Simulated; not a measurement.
# Transmission past a defect: armchair BN nanoribbon (N = 3, H edges), P in place of one edge or surface N, part 3 of 4

Wanted: the relaxed defect and the transmission past it, beside the channels of the perfect wire.

DFT PBE, plane waves, PAW; relaxation of a wire's period (the session's first sound run).

So far. Step 2 (The relaxed wire): The cell's length comes to 4.423 Å with spin left out. Step 3 (Bands of the perfect wire): At the computed energy nearest the Fermi level there are 0 channels a spin; the gap is 4.64 eV.

## Step 4: Relaxing the junction

This step: DFT PBE, plane waves, PAW; relaxation of a junction in a wire, ends held.

System of this step: armchair BN nanoribbon (N = 3, H edges), P in place of one edge or surface N. The cell holds 70 atoms: 21 B, 20 N, 28 H and 1 P. Cell: a = 11.503 Å, b = 7.000 Å, c = 30.963 Å, α = 90.0°, β = 90.0°, γ = 90.0°. Regions: held atoms, 40 atoms (12 B, 12 N and 16 H); free atoms, 30 atoms (9 B, 8 N, 12 H and 1 P). Vacuum lies along a and b. The structure's axis is c.

30 atoms at the defect are free to relax, while 40 stay where the perfect wire has them, so that the ends still repeat as a lead. The cutoff is set under the files' recommended one to save time.

input.yaml

```yaml
crystal:
  lattice:
    - [11.503, 0.0, 0.0]
    - [0.0, 7.0, 0.0]
    - [0.0, 0.0, 30.9633277827]
  atoms:
    - { symbol: B, position: [0.392216367, 0.5, 0.000701749] }
    - { symbol: B, position: [0.607812504, 0.5, 0.000701749] }
    - { symbol: "N", position: [0.394732739, 0.5, 0.046595071] }
    - { symbol: "N", position: [0.605296131, 0.5, 0.046595071] }
    - { symbol: H, position: [0.317739694, 0.5, 0.062587179] }
    - { symbol: H, position: [0.682289177, 0.5, 0.062587179] }
    - { symbol: B, position: [0.500014435, 0.5, 0.071820643] }
    - { symbol: "N", position: [0.500014435, 0.5, 0.119236233] }
    - { symbol: H, position: [0.29903744, 0.5, 0.125786249] }
    - { symbol: H, position: [0.700991431, 0.5, 0.125786249] }
    - { symbol: B, position: [0.392216367, 0.5, 0.143558892] }
    - { symbol: B, position: [0.607812504, 0.5, 0.143558892] }
    - { symbol: "N", position: [0.394732739, 0.5, 0.189452214] }
    - { symbol: "N", position: [0.605296131, 0.5, 0.189452214] }
    - { symbol: H, position: [0.317739694, 0.5, 0.205444322] }
    - { symbol: H, position: [0.682289177, 0.5, 0.205444322] }
    - { symbol: B, position: [0.500014435, 0.5, 0.214677786] }
    - { symbol: "N", position: [0.500014435, 0.5, 0.262093376] }
    - { symbol: H, position: [0.29903744, 0.5, 0.268643392] }
    - { symbol: H, position: [0.700991431, 0.5, 0.268643392] }
    - { symbol: B, position: [0.392216367, 0.5, 0.286416035] }
    - { symbol: B, position: [0.607812504, 0.5, 0.286416035] }
    - { symbol: "N", position: [0.394732739, 0.5, 0.332309357] }
    - { symbol: "N", position: [0.605296131, 0.5, 0.332309357] }
    - { symbol: H, position: [0.317739694, 0.5, 0.348301465] }
    - { symbol: H, position: [0.682289177, 0.5, 0.348301465] }
    - { symbol: B, position: [0.500014435, 0.5, 0.357534929] }
    - { symbol: "N", position: [0.500014435, 0.5, 0.404950519] }
    - { symbol: H, position: [0.29903744, 0.5, 0.411500535] }
    - { symbol: H, position: [0.700991431, 0.5, 0.411500535] }
    - { symbol: B, position: [0.392216367, 0.5, 0.429273178] }
    - { symbol: B, position: [0.607812504, 0.5, 0.429273178] }
    - { symbol: P, position: [0.394732739, 0.571428571, 0.4751665], spin: 0.3 }
    - { symbol: "N", position: [0.605296131, 0.5, 0.4751665] }
    - { symbol: H, position: [0.317739694, 0.5, 0.491158608] }
    - { symbol: H, position: [0.682289177, 0.5, 0.491158608] }
    - { symbol: B, position: [0.500014435, 0.5, 0.500392072] }
    - { symbol: "N", position: [0.500014435, 0.5, 0.547807662] }
    - { symbol: H, position: [0.29903744, 0.5, 0.554357678] }
    - { symbol: H, position: [0.700991431, 0.5, 0.554357678] }
    - { symbol: B, position: [0.392216367, 0.5, 0.572130321] }
    - { symbol: B, position: [0.607812504, 0.5, 0.572130321] }
    - { symbol: "N", position: [0.394732739, 0.5, 0.618023643] }
    - { symbol: "N", position: [0.605296131, 0.5, 0.618023643] }
    - { symbol: H, position: [0.317739694, 0.5, 0.63401575] }
    - { symbol: H, position: [0.682289177, 0.5, 0.63401575] }
    - { symbol: B, position: [0.500014435, 0.5, 0.643249214] }
    - { symbol: "N", position: [0.500014435, 0.5, 0.690664805] }
    - { symbol: H, position: [0.29903744, 0.5, 0.69721482] }
    - { symbol: H, position: [0.700991431, 0.5, 0.69721482] }
    - { symbol: B, position: [0.392216367, 0.5, 0.714987463] }
    - { symbol: B, position: [0.607812504, 0.5, 0.714987463] }
    - { symbol: "N", position: [0.394732739, 0.5, 0.760880785] }
    - { symbol: "N", position: [0.605296131, 0.5, 0.760880785] }
    - { symbol: H, position: [0.317739694, 0.5, 0.776872893] }
    - { symbol: H, position: [0.682289177, 0.5, 0.776872893] }
    - { symbol: B, position: [0.500014435, 0.5, 0.786106357] }
    - { symbol: "N", position: [0.500014435, 0.5, 0.833521947] }
    - { symbol: H, position: [0.29903744, 0.5, 0.840071963] }
    - { symbol: H, position: [0.700991431, 0.5, 0.840071963] }
    - { symbol: B, position: [0.392216367, 0.5, 0.857844606] }
    - { symbol: B, position: [0.607812504, 0.5, 0.857844606] }
    - { symbol: "N", position: [0.394732739, 0.5, 0.903737928] }
    - { symbol: "N", position: [0.605296131, 0.5, 0.903737928] }
    - { symbol: H, position: [0.317739694, 0.5, 0.919730036] }
    - { symbol: H, position: [0.682289177, 0.5, 0.919730036] }
    - { symbol: B, position: [0.500014435, 0.5, 0.9289635] }
    - { symbol: "N", position: [0.500014435, 0.5, 0.97637909] }
    - { symbol: H, position: [0.29903744, 0.5, 0.982929106] }
    - { symbol: H, position: [0.700991431, 0.5, 0.982929106] }
magnetization:
  spin_polarized: true
kpoints:
  mp_grid: { grid: [1, 1, 1] }
scf:
  occupations: { method: fermi_dirac, width: 0.1 }
hamiltonian:
  xc: pbe
relax:
  constraints:
    - { sites: [0, 1, 2, 3, 4, 5, 6, 7, 8, 9, 10, 11, 12, 13, 14, 15, 16, 17, 18, 19, 50, 51, 52, 53, 54, 55, 56, 57, 58, 59, 60, 61, 62, 63, 64, 65, 66, 67, 68, 69] }
  f_tol: 0.06
  max_steps: 35
basis:
  ecutwfc: "350 eV"
```

Started as:

```console
$ dft run input.yaml --threads 4 --pin off --max-ram 16384MiB --backend cpu --events-out ev --progress --plain --runs-dir out
```

Numbers of over 12 decimals in the logs are rounded to 6 here.

What it wrote:

```text
[...]
Crystal: 70 atoms, lattice volume = 2493.198 Å³
Basis set: ecut = 350 eV, 37169 PW (Γ), exchange–correlation on 144×90×384 points (8 copies of the dense FFT grid, shifted against one another)
Bands: 169, of which v1, the nominal top of the filled ones, is band 98 counted from 1 (97 counted from 0)
Symmetry: 1 space group operations
[...]
k-points: 1
[...]
Starting moments: Σ|m| = 0.3 μB on 1 of 70 sites
[...]
SCF iter   1: F=—  HF=-12241.821780 eV  |F-HF|=—  |Δ(HF+E_count)|=         —  Δρ=3.67e-2 (↑3.65e-2 ↓3.67e-2)  dr2=1.47e2  dr2_m=1.13e-2  M=0.000 μB ∫|m|=0.043 μB  β_m=0.30  ethr=3.10e-3  ⟨swp⟩=6.0  Hψ=1830  notcnv=0  defer=74
[...]
spin=Collinear: Resta preconditioning applied to the charge; magnetization (m = ρ↑ − ρ↓) channel mixes plain (no charge-response kernel on spin).
SCF iter   2: F=—  HF=-12201.516417 eV  |F-HF|=—  |Δ(HF+E_count)|=    4.03e1  Δρ=1.85e-2 (↑1.83e-2 ↓1.85e-2)  dr2=3.20e1  dr2_m=5.81e-3  M=0.000 μB ∫|m|=0.035 μB  β_m=0.30  ethr=3.10e-3  ⟨swp⟩=4.0  Hψ=722  notcnv=0  defer=128
[...]
SCF iter   7: F=—  HF=-12189.711364 eV  |F-HF|=—  |Δ(HF+E_count)|=   1.70e-3  Δρ=1.48e-4 (↑1.48e-4 ↓1.45e-4)  dr2=6.30e-4  dr2_m=2.31e-4  M=0.000 μB ∫|m|=0.011 μB  β_m=0.30  ethr=2.94e-6  ⟨swp⟩=2.5  Hψ=438  notcnv=0  defer=124
[...]
spin-set hold released at iteration 7 (site moments contracting): the magnetisation degrees of freedom join the quasi-Newton model from the next iteration; the mixer history was flushed
SCF iter   8: F=—  HF=-12189.711515 eV  |F-HF|=—  |Δ(HF+E_count)|=   1.51e-4  Δρ=1.02e-4 (↑1.02e-4 ↓1.01e-4)  dr2=2.55e-4  dr2_m=1.24e-4  M=0.000 μB ∫|m|=0.008 μB  β_m=0.59  ethr=3.22e-7  ⟨swp⟩=2.0  Hψ=240  notcnv=0  defer=124
[...]
SCF iter  12: F=-12189.711767 eV  HF=-12189.711767 eV  |F-HF|=3.06e-8  |Δ(HF+E_count)|=   2.32e-7  Δρ=1.40e-6 (↑1.25e-6 ↓1.40e-6)  dr2=3.55e-8  dr2_m=3.35e-8  M=-0.000 μB ∫|m|=0.000 μB  ethr=3.00e-10  ⟨swp⟩=2.0  Hψ=529  notcnv=0
WARN: the starting moments were not kept: the SCF closed with an absolute magnetisation of 3.6e-4 μB, where they sum to 0.3 μB in size (1 site). That is at most 0.1 of that sum. Measured as dr2_m measures the in/out step, that magnetisation stands 1.3e-8 eV from none, at or under the dr2_threshold of 9.0e-5 eV: it is no larger than a step whose dr2_m would equal this threshold. The system may hold no moment; this SCF [...]
SCF 1 converged in 12 iterations: F = -12189.711767 eV  dr2 = 3.55e-8
[...]
relax step   1: F+E_penalty+E_count = -12189.71176659 eV  Δ(F+E_penalty+E_count) = +0.000e0 eV  max|allowed force component| = 1.447e1 eV/Å  Δτ_max = 0.0000 Å  (12 SCF iters, dr2 threshold 9.00e-5 eV, accepted)
[...]
Starting moments: Σ|m| = 0.3 μB on 1 of 70 sites; this step starts from the density that it was given
[...]
SCF iter   6: F=-12193.680425 eV  HF=-12193.680424 eV  |F-HF|=9.78e-7  |Δ(HF+E_count)|=   6.66e-6  Δρ=9.99e-6 (↑9.50e-6 ↓9.99e-6)  dr2=6.71e-6  dr2_m=1.89e-7  M=-0.000 μB ∫|m|=0.001 μB  ethr=5.10e-8  ⟨swp⟩=2.0  Hψ=952  notcnv=0
the starting moments were not kept: the SCF closed with an absolute magnetisation of 7.1e-4 μB, where they sum to 0.3 μB in size (1 site). That is at most 0.1 of that sum. Measured as dr2_m measures the in/out step, that magnetisation stands 5.3e-8 eV from none, at or under the dr2_threshold of 1.0e-4 eV: it is no larger than a step whose dr2_m would equal this threshold.
SCF 2 converged in 6 iterations: F = -12193.680425 eV  dr2 = 6.71e-6
[...]
relax step   2: F+E_penalty+E_count = -12193.68042478 eV  Δ(F+E_penalty+E_count) = -3.969e0 eV  max|allowed force component| = 6.648e0 eV/Å  Δτ_max = 0.1974 Å  (6 SCF iters, dr2 threshold 1.00e-4 eV, accepted)
[...]
SCF iter   7: F=-12195.185169 eV  HF=-12195.185169 eV  |F-HF|=1.28e-7  |Δ(HF+E_count)|=   2.07e-6  Δρ=2.97e-6 (↑2.97e-6 ↓2.76e-6)  dr2=5.93e-7  dr2_m=5.02e-8  M=0.000 μB ∫|m|=0.000 μB  ethr=2.14e-9  ⟨swp⟩=1.0  Hψ=748  notcnv=0
[...]
SCF 3 converged in 7 iterations: F = -12195.185169 eV  dr2 = 5.93e-7
[...]
relax step   3: F+E_penalty+E_count = -12195.18516918 eV  Δ(F+E_penalty+E_count) = -1.505e0 eV  max|allowed force component| = 1.937e0 eV/Å  Δτ_max = 0.1947 Å  (7 SCF iters, dr2 threshold 1.00e-4 eV, accepted)
[... from here on, the SCF cycles and remarks between the steps are left out ...]
relax step   4: F+E_penalty+E_count = -12195.55898197 eV  Δ(F+E_penalty+E_count) = -3.738e-1 eV  max|allowed force component| = 4.916e-1 eV/Å  Δτ_max = 0.1945 Å  (7 SCF iters, dr2 threshold 1.00e-4 eV, accepted)
relax step   5: F+E_penalty+E_count = -12195.64923934 eV  Δ(F+E_penalty+E_count) = -9.026e-2 eV  max|allowed force component| = 3.730e-1 eV/Å  Δτ_max = 0.2000 Å  (9 SCF iters, dr2 threshold 1.56e-5 eV, accepted)
relax step   6: F+E_penalty+E_count = -12195.68247243 eV  Δ(F+E_penalty+E_count) = -3.323e-2 eV  max|allowed force component| = 1.528e-1 eV/Å  Δτ_max = 0.1903 Å  (8 SCF iters, dr2 threshold 8.96e-6 eV, accepted)
relax step   7: F+E_penalty+E_count = -12195.69576536 eV  Δ(F+E_penalty+E_count) = -1.329e-2 eV  max|allowed force component| = 9.801e-2 eV/Å  Δτ_max = 0.1505 Å  (8 SCF iters, dr2 threshold 3.92e-6 eV, accepted)
relax step   8: F+E_penalty+E_count = -12195.70473662 eV  Δ(F+E_penalty+E_count) = -8.971e-3 eV  max|allowed force component| = 6.549e-2 eV/Å  Δτ_max = 0.1543 Å  (11 SCF iters, accepted)
relax step   9: F+E_penalty+E_count = -12195.71818528 eV  Δ(F+E_penalty+E_count) = -1.345e-2 eV  max|allowed force component| = 7.698e-2 eV/Å  Δτ_max = 0.1982 Å  (12 SCF iters, accepted)
relax step  10: F+E_penalty+E_count = -12195.73447125 eV  Δ(F+E_penalty+E_count) = -1.629e-2 eV  max|allowed force component| = 7.823e-2 eV/Å  Δτ_max = 0.1923 Å  (12 SCF iters, accepted)
relax step  11: F+E_penalty+E_count = -12195.74903546 eV  Δ(F+E_penalty+E_count) = -1.456e-2 eV  max|allowed force component| = 1.241e-1 eV/Å  Δτ_max = 0.1971 Å  (9 SCF iters, dr2 threshold 6.12e-6 eV, accepted)
relax step  12: F+E_penalty+E_count = -12195.75829679 eV  Δ(F+E_penalty+E_count) = -9.261e-3 eV  max|allowed force component| = 1.643e-1 eV/Å  Δτ_max = 0.1927 Å  (7 SCF iters, dr2 threshold 1.54e-5 eV, accepted)
[...]
Free energy (F): -12195.830626 eV
[...]
Internal energy: -12195.830626 eV  (E = F + TS)
E sigma→0 (E₀):  -12195.830626 eV
Entropy (-TS):   -0.000000 eV (-0.000 meV/atom)
Fermi energy:    -2.011025 eV
[...]
--- Forces (eV/Å), atoms counted from 1 ---
  atom   1  B      0.01674807    -0.00008137    -0.03210984
  atom   2  B     -0.01670486    -0.00011633    -0.03216701
  atom   3  N      0.02852508    -0.00013414     0.03083949
  atom   4  N     -0.02851883    -0.00019699     0.03083432
  atom   5  H     -0.02030651     0.00003182     0.00410281
  atom   6  H      0.02030349     0.00004138     0.00406809
  atom   7  B      0.00000503     0.00104919    -0.03639128
  atom   8  N      0.00004694     0.00131745     0.03781861
  atom   9  H     -0.01056542    -0.00091301    -0.00213079
  atom  10  H      0.01066995    -0.00065692    -0.00221479
  atom  11  B      0.01733463    -0.00051160    -0.03531784
  atom  12  B     -0.01678865     0.00075859    -0.03519815
  atom  13  N      0.03107704     0.00615661     0.03469918
  atom  14  N     -0.03067527     0.00462332     0.03454177
  atom  15  H     -0.02113966    -0.00210737     0.00262796
  atom  16  H      0.02117526    -0.00294796     0.00199844
  atom  17  B      0.00682414    -0.13065202    -0.06542470
  atom  18  N      0.01779700     0.14360029    -0.01130688
  atom  19  H     -0.06122604    -0.00077640    -0.05899458
  atom  20  H      0.02503921    -0.03793196    -0.01593790
  atom  21  B      0.00104896     0.01337797    -0.00223383
  atom  22  B      0.00041080     0.00427574    -0.00220090
  atom  23  N     -0.00157404    -0.00337091     0.00146329
  atom  24  N     -0.00045071    -0.00048898     0.00182042
  atom  25  H      0.00059379    -0.00025850     0.00093557
  atom  26  H      0.00050313     0.00065739    -0.00150498
  atom  27  B     -0.00165424    -0.00256968    -0.00306714
  atom  28  N      0.00506102    -0.00021586     0.02358190
  atom  29  H      0.00533827     0.01532569    -0.01206372
  atom  30  H     -0.02465733    -0.00115939     0.00826726
  atom  31  B      0.00064318    -0.04422345     0.02082893
  atom  32  B      0.02088699     0.04251707    -0.01897942
  atom  33  P     -0.00048443    -0.01279779    -0.00017586
  atom  34  N     -0.00463057    -0.02014167     0.01304931
  atom  35  H      0.01154518    -0.00250272    -0.00743571
  atom  36  H     -0.02672589     0.02268834    -0.01318190
  atom  37  B      0.01891154     0.00677535    -0.00699349
  atom  38  N     -0.00030330     0.01068580     0.00678091
  atom  39  H      0.00990310     0.00400693     0.00434097
  atom  40  H     -0.00306985     0.00822129     0.00551467
[...]
atom  59  H     -0.01166852    -0.00023837    -0.00278357
  atom  60  H      0.01128481    -0.00002747    -0.00261946
  atom  61  B      0.01974103     0.00061814    -0.03289423
  atom  62  B     -0.01846564     0.00036975    -0.03321141
  atom  63  N      0.02799391     0.00049654     0.03119667
  atom  64  N     -0.02854266     0.00002968     0.03127892
  atom  65  H     -0.02008828    -0.00013475     0.00432101
  atom  66  H      0.02010062    -0.00005143     0.00422095
  atom  67  B      0.00017283     0.00015734    -0.03526491
  atom  68  N     -0.00004566    -0.00005446     0.03607519
  atom  69  H     -0.01118359     0.00000182    -0.00281149
  atom  70  H      0.01116786     0.00001008    -0.00280013
  max |Σ_I F_I| component: 4.05e-6 eV/Å
--- Relaxed structure (27 steps of the walk, 27 accepted, 0 SCFs on fresh bases) ---
  F+E_penalty+E_count = -12195.83062556 eV   max|allowed force component| = 4.422e-2 eV/Å
  atoms:
    - { symbol: B, position: [0.392216, 0.5, 0.000701749] }
    - { symbol: B, position: [0.607813, 0.5, 0.000701749] }
    - { symbol: N, position: [0.394733, 0.5, 0.046595] }
    - { symbol: N, position: [0.605296131, 0.5, 0.046595] }
    - { symbol: H, position: [0.317739694, 0.5, 0.062587179] }
    - { symbol: H, position: [0.682289, 0.5, 0.062587179] }
    - { symbol: B, position: [0.500014435, 0.5, 0.071820643] }
    - { symbol: N, position: [0.500014435, 0.5, 0.119236233] }
    - { symbol: H, position: [0.29903744, 0.5, 0.125786249] }
    - { symbol: H, position: [0.700991431, 0.5, 0.125786249] }
    - { symbol: B, position: [0.392216, 0.5, 0.143558892] }
    - { symbol: B, position: [0.607813, 0.5, 0.143558892] }
    - { symbol: N, position: [0.394733, 0.5, 0.189452214] }
    - { symbol: N, position: [0.605296131, 0.5, 0.189452214] }
    - { symbol: H, position: [0.317739694, 0.5, 0.205444322] }
    - { symbol: H, position: [0.682289, 0.5, 0.205444322] }
    - { symbol: B, position: [0.500014435, 0.5, 0.214677786] }
    - { symbol: N, position: [0.500014435, 0.5, 0.262093376] }
    - { symbol: H, position: [0.29903744, 0.5, 0.268643392] }
    - { symbol: H, position: [0.700991431, 0.5, 0.268643392] }
    - { symbol: B, position: [0.392043, 0.511982, 0.286088] }
    - { symbol: B, position: [0.607851, 0.507860, 0.286260] }
    - { symbol: N, position: [0.394462, 0.540770, 0.331481] }
    - { symbol: N, position: [0.605210, 0.529156, 0.331943] }
    - { symbol: H, position: [0.317629, 0.555439, 0.347277] }
    - { symbol: H, position: [0.682032, 0.535419, 0.348026] }
    - { symbol: B, position: [0.499799, 0.555737, 0.356139] }
    - { symbol: N, position: [0.499524, 0.599659, 0.402650] }
    - { symbol: H, position: [0.333020, 0.778921, 0.396359] }
    - { symbol: H, position: [0.661372, 0.413885, 0.414095] }
    - { symbol: B, position: [0.411598, 0.726563, 0.419176] }
    - { symbol: B, position: [0.586899, 0.511942, 0.430227] }
    - { symbol: P, position: [0.427698, 0.831102, 0.474641] }
    - { symbol: N, position: [0.586588, 0.529286, 0.476134] }
    - { symbol: H, position: [0.313641, 0.854934, 0.490973] }
    - { symbol: H, position: [0.645414, 0.443912, 0.491515] }
    - { symbol: B, position: [0.508799, 0.632446, 0.504185] }
    - { symbol: N, position: [0.506588, 0.597116, 0.550543] }
    - { symbol: H, position: [0.325620, 0.735367, 0.559965] }
    - { symbol: H, position: [0.687031, 0.448229, 0.552571] }
    - { symbol: B, position: [0.407028, 0.655799, 0.576268] }
    - { symbol: B, position: [0.602260, 0.500885, 0.572130] }
    - { symbol: N, position: [0.405574, 0.615220, 0.621225] }
    - { symbol: N, position: [0.597554, 0.470947, 0.617437] }
    - { symbol: H, position: [0.334900, 0.656287, 0.638554] }
    - { symbol: H, position: [0.666800, 0.408437, 0.632070] }
    - { symbol: B, position: [0.500669, 0.527513, 0.644013] }
    - { symbol: N, position: [0.500034, 0.503596, 0.690950] }
    - { symbol: H, position: [0.299699, 0.498671, 0.696683] }
    - { symbol: H, position: [0.700469, 0.500479, 0.696797] }
    - { symbol: B, position: [0.392216, 0.5, 0.714987463] }
    - { symbol: B, position: [0.607813, 0.5, 0.714987463] }
    - { symbol: N, position: [0.394733, 0.5, 0.760881] }
    - { symbol: N, position: [0.605296131, 0.5, 0.760881] }
    - { symbol: H, position: [0.317739694, 0.5, 0.776873] }
    - { symbol: H, position: [0.682289, 0.5, 0.776873] }
    - { symbol: B, position: [0.500014435, 0.5, 0.786106] }
    - { symbol: N, position: [0.500014435, 0.5, 0.833521947] }
    - { symbol: H, position: [0.29903744, 0.5, 0.840071963] }
    - { symbol: H, position: [0.700991431, 0.5, 0.840071963] }
    - { symbol: B, position: [0.392216, 0.5, 0.857844606] }
    - { symbol: B, position: [0.607813, 0.5, 0.857844606] }
    - { symbol: N, position: [0.394733, 0.5, 0.903737928] }
    - { symbol: N, position: [0.605296131, 0.5, 0.903737928] }
    - { symbol: H, position: [0.317739694, 0.5, 0.919730036] }
    - { symbol: H, position: [0.682289, 0.5, 0.919730036] }
    - { symbol: B, position: [0.500014435, 0.5, 0.9289635] }
    - { symbol: N, position: [0.500014435, 0.5, 0.976379] }
    - { symbol: H, position: [0.29903744, 0.5, 0.982929106] }
    - { symbol: H, position: [0.700991431, 0.5, 0.982929106] }
[key lines of the parts left out:]
SCF converged after 10 iterations
Magnetization: -0.0000 μB (98.0000 up, 98.0000 down)
```

The job ended after 7.2 min (4 threads of Arm Neoverse V1, shared host; peak memory 2.2 GiB).

Step by step (22 of 27):

```tsv
step	energy less that of the first step (eV)	largest force component (eV/Å)
1	0.0000	14.4654
2	-3.9687	6.6475
3	-5.4734	1.9373
5	-5.9375	0.3730
6	-5.9707	0.1528
7	-5.9840	0.0980
8	-5.9930	0.0655
10	-6.0227	0.0782
11	-6.0373	0.1241
12	-6.0465	0.1643
13	-6.0578	0.1113
15	-6.0693	0.1714
16	-6.0755	0.1558
17	-6.0851	0.2020
18	-6.0880	0.2673
20	-6.1019	0.1393
21	-6.1067	0.0633
22	-6.1102	0.0455
23	-6.1135	0.1088
25	-6.1179	0.0507
26	-6.1187	0.0411
27	-6.1189	0.0442
```

The atoms that moved most (Å):

```tsv
atom	dx	dy	dz	length
H35	-0.047	2.485	-0.006	2.485
H29	0.391	1.952	-0.469	2.046
P33	0.379	1.818	-0.016	1.857
H39	0.306	1.648	0.174	1.685
B31	0.223	1.586	-0.313	1.632
H45	0.197	1.094	0.141	1.121
B41	0.170	1.091	0.128	1.111
B37	0.101	0.927	0.117	0.940
```

The largest force component on a free atom ends at 0.044 eV/Å, under the limit of 0.06. P ends nearest to H at 1.42 Å, B at 1.88 Å and B at 1.91 Å. 6 atoms of the wire itself, hydrogen apart, moved by over 0.45 Å, up to 1.63 Å.

(Part 3 of 4 ends here.)

[Logs are printed without paths, hosts, clocks, repeated set-up lines and the standing remarks that a program may print on its own settings, such as how far it seeks lower states.]

[Hosts, paths, dates, database ids (printed as entryN), source tags and the programs' standing remarks are cut or masked in the printed files.]
